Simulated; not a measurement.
# Stack of 1T-CrTe2 under 1T-PtSSe, shifted by two thirds of the diagonal in a perpendicular field, part 2 of 4

Wanted: the out-of-plane response of the stack of 1T-CrTe2 under 1T-PtSSe, shifted by two thirds of the diagonal. A positive field points along +c.

Plane-wave DFT, PBE-D4, built-in PAW.

So far. Step 2 (Relaxation): The lattice constant a goes from 3.675 to 3.624 Å.

### 3. Atoms held, field 0

A sawtooth potential applies the field, turning back in the middle of the vacuum. With the dipole correction the typed value is the field outside the slab. The induced dipole is small, so the SCF threshold is tight.

The cell differs from the one that the last finished run ended in (c 47.978 → 27.631 Å).

The input, input.yaml:

```yaml
crystal:
  lattice:
    - [3.6238402868, 0.0, 0.0]
    - [-1.8119201434, 3.1383377476, 0.0]
    - [0.0, 0.0, 27.6312921604]
  atoms:
    - { symbol: Te, position: [0.6666666667, 0.3333333333, 0.3257176663], spin: -0.13 }
    - { symbol: Cr, position: [0.0, 0.0, 0.3864275114], spin: 2.6 }
    - { symbol: Te, position: [0.3333333333, 0.6666666667, 0.4466959554], spin: -0.13 }
    - { symbol: Se, position: [0.3333333333, 0.6666666667, 0.5814177225] }
    - { symbol: Pt, position: [0.6666666667, 0.3333333333, 0.6302739722] }
    - { symbol: S, position: [0.0, 0.0, 0.6742823337] }
magnetization:
  spin_polarized: true
kpoints:
  mp_grid: { grid: [18, 18, 1] }
  band_path:
    path: [[0, 0, 0], [0.5, 0, 0], [0.33333333, 0.33333333, 0], [0, 0, 0]]
    npoints: 16
hamiltonian:
  xc: pbe
  dispersion: d4
scf:
  occupations: { method: fermi_dirac, width: 0.02585 }
  convergence: { dr2_threshold: 1.0e-10 }
efield:
  axis: 3
  dipole_correction: true
  ramp_position: 0.97
  ramp_width: 0.06
  amplitude: 0
output:
  dos: { projected: true, e_range: [-6, 5] }
  bader: true
  write_potential: true
  write_density: true
  volumetric_format: npy
  elf: true
```

Command:

```
$ dft run input.yaml --threads 4 --pin off --max-ram 12288MiB --backend cpu --events-out ev --progress --plain --runs-dir out
```

Numbers of over 12 decimals in the logs are rounded to 6 here.

What it wrote:

```text
[...]
Crystal: 6 atoms, lattice volume = 314.246 Å³
Basis set: ecut = 420 eV, 6033 PW (Γ)
Bands: 54, of which v1, the nominal top of the filled ones, is band 43 counted from 1 (42 counted from 0)
Symmetry: 6 space group operations
k-points: 37 of 324 (time reversal used)
[...]
Starting moments: Σ|m| = 2.86 μB on 3 of 6 sites
[...]
SCF iter   1: F=—  HF=-36237.388087 eV  |F-HF|=—  |Δ(HF+E_count)|=         —  Δρ=2.75e-2 (↑2.75e-2 ↓2.58e-2)  dr2=9.62e0  dr2_m=7.12e-2  M=2.100 μB ∫|m|=2.652 μB  β_m=1.00  ethr=3.10e-3  p=0.000 e·Å  D=8.93e-7 V/Å  ΔV_dip=-0.00 eV  dr2_dipole=1.72e-2  V_vac-E_F(+/−)=5.07/5.07 eV  ⟨swp⟩=10.9  Hψ=18884  notcnv=0  defer=1
[...]
efield: sawtooth ramp at fractional position 0.9700 (set: `efield.ramp_position`, or a place that a band, a saddle search or an elastic batch's reference lends), width 0.0600; the density the first Hamiltonian is built on has a dipole p = 0.000 e·Å; the dipole correction subtracts the counter field D = 8.93e-7 V/Å, which shifts the + side's vacuum level by -0.00 eV against the − side's; the planar-averaged density in the ramp window peaks in size at 5.3e-6 e/Å³
[...]
SCF iter   2: F=—  HF=-36236.013625 eV  |F-HF|=—  |Δ(HF+E_count)|=    1.37e0  Δρ=1.58e-2 (↑9.45e-3 ↓1.58e-2)  dr2=2.68e0  dr2_m=9.52e-2  M=2.307 μB ∫|m|=2.987 μB  β_m=0.29  ethr=3.10e-3  p=-0.128 e·Å  D=-7.38e-2 V/Å  ΔV_dip=2.04 eV  dr2_dipole=2.65e-1  V_vac-E_F(+/−)=7.03/4.99 eV  ⟨swp⟩=3.2  Hψ=8484  notcnv=0  defer=369
density mixer auto → msr1: a metal under ldos (density of states about μ 0.82 of a free-electron gas's, 60 screened modes)
SCF iter   3: F=—  HF=-36235.812931 eV  |F-HF|=—  |Δ(HF+E_count)|=   2.01e-1  Δρ=1.19e-2 (↑7.42e-3 ↓1.19e-2)  dr2=1.15e0  dr2_m=1.07e-1  M=2.329 μB ∫|m|=3.079 μB  β_m=0.32  ethr=3.10e-3  p=-0.037 e·Å  D=-2.11e-2 V/Å  ΔV_dip=0.58 eV  dr2_dipole=5.22e-2  V_vac-E_F(+/−)=5.51/4.92 eV  ⟨swp⟩=2.5  Hψ=5679  notcnv=0  defer=373
[...]
SCF iter  15: F=-36235.769112 eV  HF=-36235.769112 eV  |F-HF|=9.46e-11  |Δ(HF+E_count)|=  3.64e-11  Δρ=6.84e-8 (↑6.84e-8 ↓5.41e-8)  dr2=7.24e-11  dr2_m=5.02e-12  M=2.443 μB ∫|m|=3.273 μB  ethr=1.00e-12  p=-0.047 e·Å  D=-2.68e-2 V/Å  ΔV_dip=0.74 eV  dr2_dipole=2.12e-12  V_vac-E_F(+/−)=5.77/5.03 eV  ⟨swp⟩=12.8  Hψ=15500  notcnv=0
SCF 1 converged in 15 iterations: F = -36235.769112 eV  dr2 = 7.24e-11
[...]
NSCF: frozen V_eff on 49 k-points
efield: sawtooth ramp at fractional position 0.9700 (kept from the solve that this one continues, or follows in the run), width 0.0600; the density the first Hamiltonian is built on has a dipole p = -0.047 e·Å; the dipole correction subtracts the counter field D = -2.68e-2 V/Å, which shifts the + side's vacuum level by +0.74 eV against the − side's; the planar-averaged density in the ramp window peaks in size at 5.0e-6 e/Å³
SCF converged after 15 iterations
Magnetization: 2.4427 μB (44.2213 up, 41.7787 down)
Absolute magnetization: 3.2779 μB (∫|ρ↑−ρ↓|, with the PAW one-centre terms)
[...]
Per-site moments (μB) at R_I (Å): [(-0.125993, 1.106191), (2.619505, 1.103051), (-0.120139, 1.103051), (-0.00146957, 1.027100), (-9.709820091154134e-6, 0.998223), (-0.00115283, 0.998223)]
Free energy (F): -36235.769112 eV
[...]
Internal energy: -36235.765586 eV  (E = F + TS)
E sigma→0 (E₀):  -36235.767349 eV
Entropy (-TS):   -0.003526 eV (-0.588 meV/atom)
Fermi energy:    1.637538 eV
Dipole field:    D = -0.026792 V/Å  (p = -0.046528 e·Å, saw-weighted, corrected)
Work function:   Φ+ = 5.7702 eV   Φ− = 5.0299 eV
Levels:          The Fermi level and band energies are counted from a zero that moves with the ramp; work functions are not
[...]
--- Band table (eV; the first three rows and the last of 74) ---
  k-point 0 ↑: bands = [... 39 lower, 0.5657, 0.9316, 0.9316, 0.9695, 3.3581, 3.3581, 4.1422, 4.1422, ... 7 higher]
  k-point 1 ↑: bands = [... 39 lower, 0.6122, 0.9438, 0.9524, 1.0530, 3.1208, 3.3128, 3.9114, 4.0864, ... 7 higher]
  k-point 2 ↑: bands = [... 39 lower, 0.6302, 0.9591, 1.0248, 1.1782, 2.5879, 3.1744, 3.4004, 3.9507, ... 7 higher]
  k-point 36 ↓: bands = [... 39 lower, -0.0422, 0.3081, 0.3226, 2.7143, 3.2264, 3.6765, 3.7582, 3.7776, ... 7 higher]
--- Bader charges: 6 sites ---
  site symbol  charge [e]  shift [e]    m [muB]
     0     Te     -0.4075     0.0004    -0.1638
     1     Cr      0.8164     0.0007     2.7630
     2     Te     -0.4033     0.0003    -0.1538
     3     Se     -0.0481     0.0034    -0.0009
     4     Pt      0.2920     0.0086    -0.0002
     5      S     -0.2495     0.0052    -0.0015
  estimated error of the sums over rays = 4.6e-4 e
```

The job ended after 47 s (4 threads of Intel Xeon Gold 6455B (Sapphire Rapids), shared host; peak memory 1.7 GiB; 3.1 min of CPU time).

The column dr2 measures how far the density is from self-consistency, as an energy; F and HF (Harris–Foulkes) agree once it is small.

This step gave:

```yaml
energy_at_zero_smearing: -36235.7673 eV
total_moment: 2.443 μB
site_moments: -0.1260, 2.620, -0.1201, -0.001470, -9.71e-6, -0.001153 μB
work_function_upper_face: 5.770 eV
work_function_lower_face: 5.030 eV
dipole_along_the_normal: -0.04653 e·Å
step_between_the_vacuum_levels: 0.7403 eV
```

Running mean over a fixed 2.7 Å (it still follows the layers) of the planar mean; the ramp of the sawtooth is left out. The electron's electrostatic potential energy less the Fermi level by z:

```tsv
z (Å)	electron's electrostatic potential energy less the Fermi level (eV)
4	5.03
5	5.02
6	4.94
7	3.69
8	1.51
9	-1.82
10	-4.14
11	-4.67
12	-3.09
13	0.347
14	1.98
15	0.991
16	-4.03
17	-8.47
18	-8.31
19	-2.42
20	2.94
21	5.55
22	5.76
23	5.77
24	5.77
```

The density of states has structure finer than the step of the table below, so its rows give means over 0.2 eV, whole bins alone (the curve runs from -6 to 1.99 eV). Peaks (eV: height): total -5.94: 10.2, -5.59: 13.7, -4.32: 13.4, -2.75: 12.1, -1.01: 11.0, -0.68: 11.3, -0.62: 10.4; up -5.59: 7.01, -4.32: 6.82, -2.72: 7.12, -2.00: 6.50, -1.01: 6.71, -0.68: 7.10, -0.62: 7.14; down -5.94: 5.12, -5.59: 6.71, -4.48: 5.55, -4.32: 6.56, -2.75: 5.85, -2.61: 5.39, -1.45: 5.66.

The density of states by energy, zero at the Fermi level; means over each step; values in states/eV a cell:

```tsv
energy (eV)	total	up	down
-5.8	2.70	1.35	1.35
-5.6	7.45	3.74	3.71
-5.4	3.05	1.53	1.52
-5.2	4.05	2.24	1.81
-5.0	3.15	1.48	1.67
-4.8	2.14	1.21	0.927
-4.6	3.88	2.17	1.71
-4.4	6.16	3.09	3.07
-4.2	5.94	2.77	3.18
-4.0	6.87	3.76	3.11
-3.8	5.90	2.89	3.01
-3.6	4.61	2.18	2.43
-3.4	2.30	0.915	1.39
-3.2	2.41	1.50	0.913
-3.0	4.01	2.74	1.27
-2.8	8.84	4.43	4.41
-2.6	6.96	3.40	3.56
-2.4	4.80	2.55	2.24
-2.2	5.42	3.42	2.00
-2.0	6.73	4.04	2.69
-1.8	5.44	2.43	3.01
-1.6	6.75	4.05	2.70
-1.4	7.51	3.30	4.21
-1.2	7.27	3.47	3.80
-1.0	6.18	3.29	2.89
-0.8	4.82	2.45	2.37
-0.6	6.86	3.92	2.94
-0.4	4.47	3.33	1.14
-0.2	3.24	2.84	0.396
0.0	1.71	1.40	0.307
0.2	1.09	0.843	0.243
0.4	0.806	0.606	0.199
0.6	0.640	0.469	0.171
0.8	1.01	0.370	0.642
1.0	3.05	1.31	1.74
1.2	5.85	3.04	2.81
1.4	4.04	1.77	2.26
1.6	4.87	2.49	2.37
1.8	5.91	3.26	2.65
```

Projected DOS per atom over height of the atomic layer and energy from the Fermi level. Layers: Te Cr Te Se Pt S from below.

Ten even steps from '0' (0.00 states/eV) to '9' (2.98 states/eV), each cell a mean:
```
141433
141222
131222
010000
000000
121000
262100
242324
362223
454333
442222
353221
222271
222181
111010
213161
414152
212363
101120
000342
000394
000272
```
Columns: height of the atomic layer (Å) from 9 to 18.6 (not evenly spaced); rows upwards: energy from the Fermi level (eV) from -5.96 to 1.96.

Projected DOS per atom, spin up over height of the atomic layer and energy from the Fermi level. Layers: Te Cr Te Se Pt S from below.

Ten even steps from '0' (0.00 states/eV) to '9' (1.84 states/eV), each cell a mean:
```
121333
121111
111222
000000
111000
141000
292000
161313
271222
252223
252122
373121
231161
232171
111010
112050
313042
212252
001120
000232
000283
000262
```
Columns: height of the atomic layer (Å) from 9 to 18.6 (not evenly spaced); rows upwards: energy from the Fermi level (eV) from -5.96 to 1.96.

Projected DOS per atom, spin down over height of the atomic layer and energy from the Fermi level. Layers: Te Cr Te Se Pt S from below.

Ten even steps from '_' (0.00 states/eV) to '@' (1.49 states/eV), each cell a mean:
```
__++__==----
__##__::::::
__==__::----
__::________
____________
____________
..__::______
::__::--::++
--====--::--
++--++------
++::::::::::
--..--::::::
--..--::##..
::__::..%%..
..__..__..__
--..--..**__
==..==..**::
::__::--**--
..__....::__
______--==::
______--@@==
______::##::
```
Columns: height of the atomic layer (Å) from 9 to 18.6 (not evenly spaced); rows upwards: energy from the Fermi level (eV) from -5.96 to 1.96.

Deep bands are left out, so band numbers here count from the lowest band kept and differ from the log's. Electronic bands along the path, in eV, zero at the Fermi level; # counts the bands kept:

```tsv
point	up #15	up #16	up #17	up #18	down #12	down #13	down #14	down #15
Γ	-0.71	-0.67	1.72	1.72	-0.71	-0.71	1.34	1.34
halfway	-0.88	-0.60	-0.01	0.85	-0.95	-0.89	-0.58	-0.04
M	-1.26	-0.60	-0.50	-0.35	-1.87	-1.60	-1.42	-0.55
halfway	-1.39	-0.64	-0.40	-0.32	-2.06	-1.70	-1.48	-1.38
K	-1.31	-0.71	-0.32	-0.31	-1.96	-1.68	-1.33	-1.31
halfway	-0.87	-0.54	-0.02	0.27	-1.33	-1.08	-0.75	-0.49
Γ	-0.71	-0.67	1.72	1.72	-0.71	-0.71	1.34	1.34
```

Spin density in the ca plane at fractional y = 0.000, with atoms of Cr and S within 0.2 Å of it.

Values in e/Å³, 5 rows by 16 columns, each cell a mean:
```
0.0 0.0 0.0 0.1 1.2 0.2 0.0 0.0 0.0 0.0 0.0 0.0 0.0 0.0 0.0 0.0
0.0 0.0 0.0 0.0 0.1 0.0 0.0 0.0 0.0 0.0 0.0 0.0 0.0 0.0 0.0 0.0
0.0 0.0 0.0 0.0 0.0 0.0 0.0 0.0 0.0 0.0 0.0 0.0 0.0 0.0 0.0 0.0
0.0 0.0 0.0 0.0 0.2 0.0 0.0 0.0 0.0 0.0 0.0 0.0 0.0 0.0 0.0 0.0
0.0 0.0 0.0 0.1 1.9 0.4 0.0 0.0 0.0 0.0 0.0 0.0 0.0 0.0 0.0 0.0
```
Columns run along c (16.0 Å, from fractional 0.22 to 0.80 of the cell), rows up along a (3.6 Å). Atoms in or near the plane, at fractional coordinates: Cr at (0.39, 0.00), S at (0.67, 0.00).

Electrostatic potential energy in the ca plane at fractional y = 0.000, with atoms of Cr and S within 0.2 Å of it. With pseudopotentials it is smooth inside the atoms' cores, unlike the true potential.

Ten even steps from '0' (-36 eV) to '9' (7 eV), each cell a mean:
```
99999999984000168999999999999998500027999999
99999999887422588899999999999998742368999999
99999988888877888888999999888888888899999999
99999876678999886678999999877777789999999999
99999876578999876568999998877776789999999999
99999987778888887778999999888877888999999999
99999998888655788889999999988888876689999999
99999999986100378999999999999998620048999999
99999999984000168999999999999998401117999999
```
Columns run along c (16.0 Å, from fractional 0.22 to 0.80 of the cell; values clipped at the 3rd and 97th percentile), rows up along a (3.6 Å). Atoms in or near the plane, at fractional coordinates: Cr at (0.39, 0.00), S at (0.67, 0.00).

Valence density in the ca plane at fractional y = 0.000, with atoms of Cr and S within 0.2 Å of it. It is the smooth field of the valence electrons, not physical close to the nuclei.

Values in units of 1e0 e/Å³, 5 rows by 16 columns, each cell a mean:
```
5.2 2.4 0.1 0.0 0.0 0.0 0.1 0.2 0.9 0.7 0.1 0.0 0.0 0.0 0.0 0.0
0.3 0.3 0.3 0.1 0.0 0.1 0.3 0.4 0.4 0.2 0.0 0.0 0.0 0.0 0.0 0.0
0.2 0.2 0.4 0.2 0.0 0.2 0.5 0.6 0.3 0.1 0.0 0.0 0.0 0.0 0.0 0.0
0.5 0.4 0.3 0.1 0.0 0.1 0.2 0.3 0.5 0.3 0.0 0.0 0.0 0.0 0.0 0.0
8.2 3.7 0.1 0.0 0.0 0.0 0.1 0.2 0.8 0.8 0.1 0.0 0.0 0.0 0.0 0.0
```
Columns run along c (16.0 Å, from fractional 0.36 to 0.94 of the cell), rows up along a (3.6 Å). Atoms in or near the plane, at fractional coordinates: Cr at (0.39, 0.00), S at (0.67, 0.00).

The work function of the upper face is 5.77 eV.

### 4. Atoms held, field 0.1 V/Å

Edit input.yaml of step 3 so:

```diff
@@ -28,8 +28,6 @@
   dipole_correction: true
-  ramp_position: 0.97
-  ramp_width: 0.06
-  amplitude: 0
+  ramp_position: 0.9548
+  ramp_width: 0.0785
+  amplitude: 0.1
 output:
-  dos: { projected: true, e_range: [-6, 5] }
-  bader: true
   write_potential: true
@@ -37,2 +35 @@
   volumetric_format: npy
-  elf: true
```

What it wrote:

```text
[...]
Crystal: 6 atoms, lattice volume = 314.246 Å³
Basis set: ecut = 420 eV, 6033 PW (Γ)
Bands: 54, of which v1, the nominal top of the filled ones, is band 43 counted from 1 (42 counted from 0)
Symmetry: 6 space group operations
k-points: 37 of 324 (time reversal used)
[...]
Starting moments: Σ|m| = 2.86 μB on 3 of 6 sites
[...]
k-point 0 ↑: bands = [... 39 lower, 0.5370, 0.9708, 0.9733, 0.9733, 3.3256, 3.3256, 4.1827, 4.1827, ... 7 higher]
  k-point 1 ↑: bands = [... 39 lower, 0.5746, 0.9849, 0.9854, 1.0661, 3.0883, 3.2803, 3.9518, 4.1270, ... 7 higher]
  k-point 2 ↑: bands = [... 39 lower, 0.5945, 1.0007, 1.0691, 1.1792, 2.5557, 3.1420, 3.4401, 3.9470, ... 7 higher]
  k-point 36 ↓: bands = [... 39 lower, -0.0837, 0.3207, 0.3668, 2.7535, 3.2656, 3.6446, 3.7278, 3.7458, ... 7 higher]
[key lines of the parts left out:]
SCF converged after 16 iterations
Magnetization: 2.4420 μB (44.2210 up, 41.7790 down)
Free energy (F): -36235.768000 eV
Fermi energy:    1.606748 eV
Dipole field:    D = 0.014005 V/Å  (p = 0.024321 e·Å, saw-weighted, corrected)
```

Wall time 39 s (4 threads); peak memory 1.7 GiB; 2.5 min of CPU time.

The dipole is 0.0243 e·Å, 0.0708 e·Å from its value without field.

### 5. Atoms held, field -0.1 V/Å

Edit input.yaml of step 4 so:

```diff
@@ -30,3 +30,3 @@
   ramp_width: 0.0785
-  amplitude: 0.1
+  amplitude: -0.1
 output:
```

What it wrote:

```text
[...]
Crystal: 6 atoms, lattice volume = 314.246 Å³
Basis set: ecut = 420 eV, 6033 PW (Γ)
Bands: 54, of which v1, the nominal top of the filled ones, is band 43 counted from 1 (42 counted from 0)
Symmetry: 6 space group operations
k-points: 37 of 324 (time reversal used)
[...]
Starting moments: Σ|m| = 2.86 μB on 3 of 6 sites
[...]
k-point 0 ↑: bands = [... 39 lower, 0.6068, 0.8970, 0.8970, 0.9790, 3.3992, 3.3992, 4.1087, 4.1087, ... 7 higher]
  k-point 1 ↑: bands = [... 39 lower, 0.6589, 0.9092, 0.9219, 1.0557, 3.1619, 3.3539, 3.8781, 4.0530, ... 7 higher]
  k-point 2 ↑: bands = [... 39 lower, 0.6747, 0.9247, 0.9865, 1.1889, 2.6286, 3.2155, 3.3677, 3.9173, ... 7 higher]
  k-point 36 ↓: bands = [... 39 lower, 0.0081, 0.2856, 0.3065, 2.6823, 3.1938, 3.7172, 3.7974, 3.8187, ... 7 higher]
[key lines of the parts left out:]
SCF converged after 16 iterations
Magnetization: 2.4433 μB (44.2216 up, 41.7784 down)
Free energy (F): -36235.777301 eV
Fermi energy:    1.677177 eV
Dipole field:    D = -0.067510 V/Å  (p = -0.117240 e·Å, saw-weighted, corrected)
```

Wall time 39 s (4 threads); peak memory 1.7 GiB.

The dipole is -0.117 e·Å, -0.0707 e·Å from its value without field.

### 6. Single point, field 0.5 V/Å

Edit input.yaml of step 5 so:

```diff
@@ -28,5 +28,5 @@
   dipole_correction: true
-  ramp_position: 0.9548
-  ramp_width: 0.0785
-  amplitude: -0.1
+  ramp_position: 0.8956
+  ramp_width: 0.1968
+  amplitude: 0.5
 output:
```

What it wrote:

```text
[...]
Crystal: 6 atoms, lattice volume = 314.246 Å³
Basis set: ecut = 420 eV, 6033 PW (Γ)
Bands: 54, of which v1, the nominal top of the filled ones, is band 43 counted from 1 (42 counted from 0)
Symmetry: 6 space group operations
k-points: 37 of 324 (time reversal used)
[...]
Starting moments: Σ|m| = 2.86 μB on 3 of 6 sites
[...]
k-point 0 ↑: bands = [... 39 lower, 0.4963, 0.9778, 1.0919, 1.0919, 3.1892, 3.1892, 4.2970, 4.2970, ... 7 higher]
  k-point 1 ↑: bands = [... 39 lower, 0.4293, 1.0259, 1.1039, 1.1563, 2.9512, 3.1440, 4.0649, 4.2412, ... 7 higher]
  k-point 2 ↑: bands = [... 39 lower, 0.4475, 1.1189, 1.1451, 1.2319, 2.4197, 3.0059, 3.5477, 3.8174, ... 7 higher]
  k-point 36 ↓: bands = [... 39 lower, -0.2535, 0.3590, 0.4949, 2.8630, 3.3673, 3.5121, 3.6009, 3.6194, ... 7 higher]
[key lines of the parts left out:]
SCF converged after 16 iterations
Magnetization: 2.4390 μB (44.2195 up, 41.7805 down)
Free energy (F): -36235.834847 eV
Fermi energy:    1.479594 eV
Dipole field:    D = 0.179149 V/Å  (p = 0.311116 e·Å, saw-weighted, corrected)
```

It took 41 s on 4 threads; peak memory 1.7 GiB.

The dipole is 0.311 e·Å, 0.358 e·Å from its value without field.

### 7. Atoms held, field -0.3 V/Å

Edit input.yaml of step 6 so:

```diff
@@ -28,6 +28,8 @@
   dipole_correction: true
-  ramp_position: 0.8956
-  ramp_width: 0.1968
-  amplitude: 0.5
+  ramp_position: 0.9522
+  ramp_width: 0.0837
+  amplitude: -0.3
 output:
+  dos: { projected: true, e_range: [-6, 5] }
+  bader: true
   write_potential: true
@@ -35 +37,2 @@
   volumetric_format: npy
+  elf: true
```

What it wrote:

```text
[...]
Crystal: 6 atoms, lattice volume = 314.246 Å³
Basis set: ecut = 420 eV, 6033 PW (Γ)
Bands: 54, of which v1, the nominal top of the filled ones, is band 43 counted from 1 (42 counted from 0)
Symmetry: 6 space group operations
k-points: 37 of 324 (time reversal used)
[...]
Starting moments: Σ|m| = 2.86 μB on 3 of 6 sites
[...]
--- Bader charges: 6 sites ---
  site symbol  charge [e]  shift [e]    m [muB]
     0     Te     -0.3893     0.0004    -0.1655
     1     Cr      0.8162     0.0007     2.7624
     2     Te     -0.4105     0.0003    -0.1533
     3     Se     -0.0379     0.0034     0.0002
     4     Pt      0.2906     0.0086     0.0008
     5      S     -0.2690     0.0052    -0.0001
  estimated error of the sums over rays = 4.4e-4 e
[key lines of the parts left out:]
SCF converged after 16 iterations
Magnetization: 2.4444 μB (44.2222 up, 41.7778 down)
Free energy (F): -36235.814882 eV
Fermi energy:    1.745515 eV
Dipole field:    D = -0.148908 V/Å  (p = -0.258599 e·Å, saw-weighted, corrected)
```

Run time: 50 s. Hardware: 4 threads; peak memory 1.7 GiB; 3.3 min of CPU time.

The dipole is -0.259 e·Å, -0.212 e·Å from its value without field.

(Part 2 of 4 ends here.)

[Logs are printed without paths, hosts, clocks, repeated set-up lines and the standing remarks that a program may print on its own settings, such as how far it seeks lower states.]

[Hosts, paths, dates, database ids (printed as entryN), source tags and the programs' standing remarks are cut or masked in the printed files.]

[Maps of the electrostatic potential energy from the program leave out the sawtooth potential of an applied field or a dipole correction, so their vacuum need not be flat; planar profiles and work functions include it.]
